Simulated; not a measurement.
# The 2H-WSSe bilayer (2H stacking) under a gate, part 4 of 4

How does the 2H-WSSe bilayer (2H stacking) take up charge from its gate?

Plane-wave DFT, PBE-D3(BJ), built-in PAW (the session's first sound run).

So far, potential beyond the upper barrier and gate, less the barrier, from the Fermi level (eV): step 3 (gated layer, added electrons 0) 5.16; step 4 (gated layer, added electrons 1×10¹³ per cm²) 3.84; step 12 (relaxing the charged layer, added electrons -6×10¹³ per cm²) 10.1.

**13. Relaxing the charged layer, added electrons -2×10¹³ per cm²**

input.yaml reads:

```yaml
crystal:
  lattice:
    - [3.2182605959, 0.0, 0.0]
    - [-1.6091302979, 2.787095432, 0.0]
    - [0.0, 0.0, 49.801182126]
  atoms:
    - { symbol: Se, position: [0.3333333333, 0.6666666667, 0.4046088695] }
    - { symbol: W, position: [0.0, 0.0, 0.4391213419] }
    - { symbol: S, position: [0.3333333333, 0.6666666667, 0.4700777201] }
    - { symbol: Se, position: [0.0, 0.0, 0.5299035962] }
    - { symbol: W, position: [0.3333333333, 0.6666666667, 0.5643994279] }
    - { symbol: S, position: [0.0, 0.0, 0.5953911305] }
  periodic: [true, true, false]
  symmetry: { detect: true }
total_charge: 0.017939
kpoints:
  mp_grid: { grid: [18, 18, 1] }
hamiltonian:
  xc: pbe
  dispersion: d3bj
scf:
  occupations: { method: fermi_dirac, width: 0.05 }
  convergence: { dr2_threshold: 1.0e-09 }
relax:
  f_tol: 0.003
  max_steps: 50
  constraints: [{ site: 3, fix: z }]
external_charges:
  - { charge: 0, barrier: 10, axis: 3, height: 33.151, sigma: 0.25 }
  - { charge: -0.017939, axis: 3, height: 34.651, sigma: 0.5 }
output:
  write_potential: true
  write_density: true
  volumetric_format: npy
```

Run with:

```console
> dft run input.yaml --threads 4 --pin off --max-ram 12288MiB --backend cpu --events-out ev --progress --plain --runs-dir out
```

Numbers of over 12 decimals in the logs are rounded to 6 here.

What it wrote:

```text
[...]
Crystal: 6 atoms, lattice volume = 446.697 Å³
Basis set: ecut = 420 eV, 8879 PW (Γ), exchange–correlation on 48×48×720 points (8 copies of the dense FFT grid, shifted against one another)
Bands: 44, of which v1, the nominal top of the filled ones, is band 36 counted from 1 (35 counted from 0)
Symmetry: 6 space group operations
[...]
k-points: 37 of 324 (time reversal used)
[...]
SCF iter   1: F=—  HF=-33518.844957 eV  |F-HF|=—  |Δ(HF+E_count)|=         —  Δρ=2.02e-2  dr2=3.02e0  ethr=3.10e-3  ⟨swp⟩=18.2  Hψ=11802  notcnv=0
[...]
SCF iter  18: F=-33518.158117 eV  HF=-33518.158117 eV  |F-HF|=1.55e-9  |Δ(HF+E_count)|=   4.69e-9  Δρ=2.42e-7  dr2=6.28e-10  ethr=1.39e-12  ⟨swp⟩=15.1  Hψ=14676  notcnv=0
SCF 1 converged in 18 iterations: F = -33518.158117 eV  dr2 = 6.28e-10
[...]
relax step   1: F+E_penalty+E_count = -33518.15811696 eV  Δ(F+E_penalty+E_count) = +0.000e0 eV  max|allowed force component| = 1.409e-2 eV/Å  Δτ_max = 0.0000 Å  (18 SCF iters, accepted)
[...]
SCF iter   9: F=-33518.158120 eV  HF=-33518.158120 eV  |F-HF|=6.98e-10  |Δ(HF+E_count)|=   1.36e-9  Δρ=4.13e-7  dr2=5.50e-10  ethr=1.39e-12  ⟨swp⟩=13.2  Hψ=16530  notcnv=0
SCF 2 converged in 9 iterations: F = -33518.158120 eV  dr2 = 5.50e-10
[...]
relax step   2: F+E_penalty+E_count = -33518.15811963 eV  Δ(F+E_penalty+E_count) = -2.678e-6 eV  max|allowed force component| = 1.177e-2 eV/Å  Δτ_max = 0.0120 Å  (9 SCF iters, accepted)
SCF iter   1: F=—  HF=-33518.158321 eV  |F-HF|=—  |Δ(HF+E_count)|=         —  Δρ=2.20e-4  dr2=1.95e-4  ethr=2.74e-6  ⟨swp⟩=3.2  Hψ=3776  notcnv=0  defer=55
[...]
SCF iter   9: F=-33518.158144 eV  HF=-33518.158144 eV  |F-HF|=2.33e-10  |Δ(HF+E_count)|=  7.28e-12  Δρ=3.08e-7  dr2=8.44e-10  ethr=1.39e-12  ⟨swp⟩=13.2  Hψ=16346  notcnv=0
SCF 3 converged in 9 iterations: F = -33518.158144 eV  dr2 = 8.44e-10
relax step   3: F+E_penalty+E_count = -33518.15814440 eV  Δ(F+E_penalty+E_count) = -2.477e-5 eV  max|allowed force component| = 1.455e-3 eV/Å  Δτ_max = 0.0060 Å  (9 SCF iters, accepted)
[...]
SCF converged after 9 iterations
Free energy (F): -33518.158144 eV
[...]
Internal energy: -33518.155856 eV  (E = F + TS)
E sigma→0 (E₀):  -33518.157000 eV
Entropy (-TS):   -0.002288 eV (-0.381 meV/atom)
Fermi energy:    -5.673630 eV
[...]
--- Forces (eV/Å), atoms and charges each counted from 1 ---
  atom   1  Se     0.00000000    -0.00000000    -0.00001983
  atom   2  W     -0.00000000     0.00000000     0.00097194
  atom   3  S      0.00000000     0.00000000    -0.00084568
  atom   4  Se    -0.00000000     0.00000000    -0.00101955
  atom   5  W      0.00000000    -0.00000000     0.00145521
  atom   6  S     -0.00000000    -0.00000000    -0.00064404
  external charge   1     0.00000000     0.00000000     0.00336011
  external charge   2     0.00000000     0.00000000    -0.00324635
  max |Σ_I F_I| component, the external charges' with the atoms': 1.18e-5 eV/Å
--- Band table (eV; the first three rows and the last of 37) ---
  k-point 0: bands = [... 32 lower, -6.9842, -6.9842, -6.3698, -5.6661, -3.5052, -3.5052, -3.2419, -3.2419, ... 4 higher]
  k-point 1: bands = [... 32 lower, -7.0580, -7.0285, -6.3602, -5.7225, -3.5543, -3.4581, -3.4380, -3.2573, ... 4 higher]
  k-point 2: bands = [... 32 lower, -7.2397, -7.1171, -6.4252, -5.8875, -3.8701, -3.6004, -3.5259, -3.1087, ... 4 higher]
  k-point 36: bands = [... 32 lower, -8.6899, -8.1167, -6.4750, -5.7790, -4.6396, -3.9449, -3.5545, -2.6788, ... 4 higher]
--- Relaxed structure (3 steps of the walk, 3 accepted, 0 SCFs on fresh bases) ---
  F+E_penalty+E_count = -33518.15814440 eV   max|allowed force component| = 1.455e-3 eV/Å
  cell:  # Å, volume = 446.6967 Å³
    - [3.218261, -2.886751899551546e-11, 0.0]
    - [-1.609130, 2.787095, 0.0]
    - [0.0, 0.0, 49.801182126]
  atoms:
    - { symbol: Se, position: [0.333333, 0.666667, 0.404729] }
    - { symbol: W, position: [0, -2.775557561562892e-17, 0.439241] }
    - { symbol: S, position: [0.333333, 0.666667, 0.470189] }
    - { symbol: Se, position: [0, -2.775557561562892e-17, 0.5299035962] }
    - { symbol: W, position: [0.333333, 0.666667, 0.564377] }
    - { symbol: S, position: [0, -2.775557561562892e-17, 0.595355] }
```

The job ended after 68 s (4 threads of Arm Neoverse V2, shared host; peak memory 1.1 GiB; 4.4 min of CPU time).

Relaxation path:

| step | energy less that of the first step (eV) | largest force component (eV/Å) |
| --- | --- | --- |
| 1 | 0.0000 | 0.0141 |
| 2 | 0.0000 | 0.0118 |
| 3 | 0.0000 | 0.0015 |

The run keeps the 6 symmetry operations that it works with, so distortions that break them were not tested.

The relaxed structure:

```cif
data_structure
_symmetry_space_group_name_H-M 'P 1'
_symmetry_Int_Tables_number 1
_cell_length_a 3.2183
_cell_length_b 3.2183
_cell_length_c 49.8012
_cell_angle_alpha 90.000
_cell_angle_beta 90.000
_cell_angle_gamma 120.000
_cell_volume 446.70
loop_
_atom_site_label
_atom_site_type_symbol
_atom_site_fract_x
_atom_site_fract_y
_atom_site_fract_z
_atom_site_occupancy
Se1 Se 0.33333 0.66667 0.40473 1
W2 W 0.00000 0.00000 0.43924 1
S3 S 0.33333 0.66667 0.47019 1
Se4 Se 0.00000 0.00000 0.52990 1
W5 W 0.33333 0.66667 0.56438 1
S6 S 0.00000 0.00000 0.59535 1
```

Numbers from this step:

```yaml
energy_at_zero_smearing: -33518.1570 eV
potential_beyond_the_upper_barrier_and_gate_less_the_barrier_from_the_fermi_level: 7.106 eV
```

The relaxation took 3 steps and lowered the energy by 2.7e-5 eV; the largest force on the free atoms ends at 0.0015 eV/Å.

**14. A changed input**

An input spoilt on purpose, to show how the run answers: it repeats the earlier run at 1 × 10¹³ added electrons per cm² with crystal.atoms[0].symbol from Se to se, and scf.max_iter set to 80.

input.yaml reads:

```yaml
crystal:
  lattice:
    - [3.2182605959, 0.0, 0.0]
    - [-1.6091302979, 2.787095432, 0.0]
    - [0.0, 0.0, 49.801182126]
  atoms:
    - { symbol: se, position: [0.3333333333, 0.6666666667, 0.4046088695] }
    - { symbol: W, position: [0.0, 0.0, 0.4391213419] }
    - { symbol: S, position: [0.3333333333, 0.6666666667, 0.4700777201] }
    - { symbol: Se, position: [0.0, 0.0, 0.5299035962] }
    - { symbol: W, position: [0.3333333333, 0.6666666667, 0.5643994279] }
    - { symbol: S, position: [0.0, 0.0, 0.5953911305] }
  periodic: [true, true, false]
  symmetry: { detect: true }
total_charge: -0.00897
kpoints:
  mp_grid: { grid: [54, 54, 1] }
hamiltonian:
  xc: pbe
  dispersion: d3bj
scf:
  occupations: { method: fermi_dirac, width: 0.02585 }
  convergence: { dr2_threshold: 1.0e-10 }
  max_iter: 80
output:
  forces: true
  eigenvalues: true
  write_potential: true
  write_density: true
  volumetric_format: npy
external_charges:
  - { charge: 0, barrier: 10, axis: 3, height: 33.151, sigma: 0.25 }
  - { charge: 0.00897, axis: 3, height: 34.651, sigma: 0.5 }
```

What it wrote:

```text
Error: YAML parse error: error: line 7 column 17: `se` is not an element symbol (H … Og, case-exact)
 --> <input>:7:17
  |
5 |     - [0.0, 0.0, 49.801182126]
6 |   atoms:
7 |     - { symbol: se, position: [0.3333333333, 0.6666666667, 0.4046088695] }
  |                 ^ `se` is not an element symbol (H … Og, case-exact)
8 |     - { symbol: W, position: [0.0, 0.0, 0.4391213419] }
9 |     - { symbol: S, position: [0.3333333333, 0.6666666667, 0.4700777201] }
  |
```

Run time: 0.02 s. Hardware: 4 threads; peak memory 0.02 GiB.

The input was rejected at the start.

The program's message: “Error: YAML parse error: error: line 7 column 17: `se` is not an element symbol (H … Og, case-exact)”

The fault put into the input: an unknown element.

**15. Varying the input**

This step: plane-wave DFT, PBE-D3(BJ), built-in PAW, but for the change named below.

Another changed input: it repeats the earlier run at 1 × 10¹³ added electrons per cm² with hamiltonian.pseudopotentials to kind: paw_fr, magnetization to noncollinear: true, spin_orbit: true, scf.lower_state_search to light and scf.mixing.preconditioner to local_kerker.

input.yaml, the sections that differ from step 14:

```yaml
crystal:
  lattice:
    - [3.2182605959, 0.0, 0.0]
    - [-1.6091302979, 2.787095432, 0.0]
    - [0.0, 0.0, 49.801182126]
  atoms:
    - { symbol: Se, position: [0.3333333333, 0.6666666667, 0.4046088695] }
    - { symbol: W, position: [0.0, 0.0, 0.4391213419] }
    - { symbol: S, position: [0.3333333333, 0.6666666667, 0.4700777201] }
    - { symbol: Se, position: [0.0, 0.0, 0.5299035962] }
    - { symbol: W, position: [0.3333333333, 0.6666666667, 0.5643994279] }
    - { symbol: S, position: [0.0, 0.0, 0.5953911305] }
  periodic: [true, true, false]
  symmetry: { detect: true }
hamiltonian:
  xc: pbe
  dispersion: d3bj
  pseudopotentials: { kind: paw_fr }
scf:
  occupations: { method: fermi_dirac, width: 0.02585 }
  convergence: { dr2_threshold: 1.0e-10 }
  lower_state_search: light
  mixing: { preconditioner: local_kerker }
magnetization:
  noncollinear: true
  spin_orbit: true
# total_charge, kpoints, output, external_charges: as in step 14
```

What it wrote:

```text
[...]
non-collinear run that drives no moment, with spin-orbit: no starting moment large enough to seed its density (crystal.atoms[].spin), no starting occupations that ask for one, no magnetisation constraint and no magnetic field, so the semilocal B_xc is pinned to zero
Crystal: 6 atoms, lattice volume = 446.697 Å³
Basis set: ecut = 420 eV, 8879 PW (Γ), exchange–correlation on 48×48×720 points (8 copies of the dense FFT grid, shifted against one another)
Bands: 88, of which v1, the nominal top of the filled ones, is band 72 counted from 1 (71 counted from 0)
Symmetry: 6 space group operations + 6 with time reversal
[...]
k-points: 271 of 2916 (time reversal used)
Projection manifold: j_resolved (fully-relativistic pseudo-atomic orbitals)
[...]
spin=Noncollinear: local-Kerker preconditioning applied to the charge; magnetization (m_x, m_y, m_z) channels mix plain (no charge-response kernel on spin).
SCF iter   1: F=—  HF=-33568.514850 eV  |F-HF|=—  |Δ(HF+E_count)|=         —  Δρ=2.00e-2  dr2=2.88e0  dr2_m=0.00e0 (ungated)  ethr=3.10e-3  |M|=0.00e0 ∫|m|=0.00e0 μB  |m|>n=0.0e0 m-floor=0.0e0 τ_xc=0.0e0  β_m=0.30  ⟨swp⟩=13.7  Hψ=170739  notcnv=0  defer=24
[...]
SCF iter  20: F=-33567.845011 eV  HF=-33567.845011 eV  |F-HF|=2.48e-9  |Δ(HF+E_count)|=  5.82e-10  Δρ=2.47e-8  dr2=2.63e-11  dr2_m=0.00e0 (ungated)  ethr=1.00e-12  |M|=0.00e0 ∫|m|=0.00e0 μB  |m|>n=0.0e0 m-floor=0.0e0 τ_xc=0.0e0  ⟨swp⟩=8.4  Hψ=138729  notcnv=0
SCF 1 converged in 20 iterations: F = -33567.845011 eV  dr2 = 2.63e-11
[...]
SCF converged after 20 iterations
Magnetization: |M| = 0.0000 μB,  M = (+0.0000, +0.0000, +0.0000) μB
Absolute magnetization: 0.0000 μB (∫|m|)
  site 0: m = (+0.0000, +0.0000, +0.0000) μB, |m| = 0.0000 μB  (R = 1.04 Å)
  site 1: m = (+0.0000, +0.0000, +0.0000) μB, |m| = 0.0000 μB  (R = 1.00 Å)
  site 2: m = (+0.0000, +0.0000, +0.0000) μB, |m| = 0.0000 μB  (R = 1.00 Å)
  site 3: m = (+0.0000, +0.0000, +0.0000) μB, |m| = 0.0000 μB  (R = 1.04 Å)
  site 4: m = (+0.0000, +0.0000, +0.0000) μB, |m| = 0.0000 μB  (R = 1.00 Å)
  site 5: m = (+0.0000, +0.0000, +0.0000) μB, |m| = 0.0000 μB  (R = 1.00 Å)
Free energy (F): -33567.845011 eV
[...]
Internal energy: -33567.844375 eV  (E = F + TS)
E sigma→0 (E₀):  -33567.844693 eV
Entropy (-TS):   -0.000636 eV (-0.106 meV/atom)
Fermi energy:    -3.663627 eV
[...]
--- Forces (eV/Å), atoms and charges each counted from 1 ---
  atom   1  Se     0.00000000    -0.00000000    -0.01759974
  atom   2  W     -0.00000000     0.00000000     0.01950957
  atom   3  S      0.00000000     0.00000000    -0.00171311
  atom   4  Se    -0.00000000     0.00000000    -0.01393479
  atom   5  W      0.00000000    -0.00000000     0.02014578
  atom   6  S     -0.00000000    -0.00000000    -0.01034412
  external charge   1     0.00000000     0.00000000     0.00474723
  external charge   2     0.00000000     0.00000000    -0.00081137
  max |Σ_I F_I| component, the external charges' with the atoms': 5.56e-7 eV/Å
--- Band table (eV; the first three rows and the last of 271) ---
  k-point 0: bands = [... 68 lower, -5.2675, -5.2675, -4.6005, -4.6005, -2.4006, -2.4006, -2.3260, -2.3260, ... 12 higher]
  k-point 1: bands = [... 68 lower, -5.2772, -5.2565, -4.6077, -4.6070, -2.4126, -2.3948, -2.3271, -2.3226, ... 12 higher]
  k-point 2: bands = [... 68 lower, -5.2848, -5.2467, -4.6291, -4.6272, -2.4400, -2.3913, -2.3363, -2.3081, ... 12 higher]
  k-point 270: bands = [... 68 lower, -5.4967, -5.0970, -4.9509, -4.5554, -3.5029, -3.4620, -2.9916, -2.9460, ... 12 higher]
```

The job ended after 35 min (4 threads; peak memory 11 GiB).

Numbers from this step:

```yaml
energy_at_zero_smearing: -33567.8447 eV
potential_beyond_the_upper_barrier_and_gate_less_the_barrier_from_the_fermi_level: 3.909 eV
```

| quantity | this run | earlier run | difference |
| --- | --- | --- | --- |
| potential beyond the upper barrier and gate, less the barrier, from the Fermi level (eV) | 3.909 | 3.837 | 0.072 |

It moves by +0.0715 eV.

**16. Results**

```
gap with uncharged gates                        : 1.01 eV
gate voltage at 6×10¹³ holes per cm²            : -4.96 V
gate voltage at 11×10¹³ electrons per cm²       : +8.84 V
total capacitance near 9×10¹³ electrons per cm² : 2.28 µF/cm²
```

**Reading.** Putting 11×10¹³ electrons per cm² on the layer takes +8.84 V on the gate; how far the Fermi level moves against the bands is taken for single layers without spin and with an even electron count alone. Between the first holes and the first electrons the voltage runs over 3.30 V: the drop across the plates for that charge, plus the way of the Fermi level through the region of the 1.01 eV gap. The zero of the voltage lies where the smearing puts the uncharged Fermi level. Plates 5 Å apart would give 1.77 µF/cm² in vacuum; the computed total runs from 1.2 to 2.28 µF/cm². A value over that of the plates means that the screening charge has its centre outside the outer atoms; a low density of states works the other way. Few carriers sample few k-points, so the slopes at the lowest densities depend on the mesh and on the temperature. The gates are charged sheets behind model barriers, not atoms. Spin-orbit coupling enters in a check alone.

[Logs are printed without paths, hosts, clocks, repeated set-up lines and the standing remarks that a program may print on its own settings, such as how far it seeks lower states.]

[Hosts, paths, dates, database ids (printed as entryN), source tags and the programs' standing remarks are cut or masked in the printed files.]

[Maps of the electrostatic potential energy from the program leave out the sawtooth potential of an applied field or a dipole correction, so their vacuum need not be flat; planar profiles and work functions include it.]
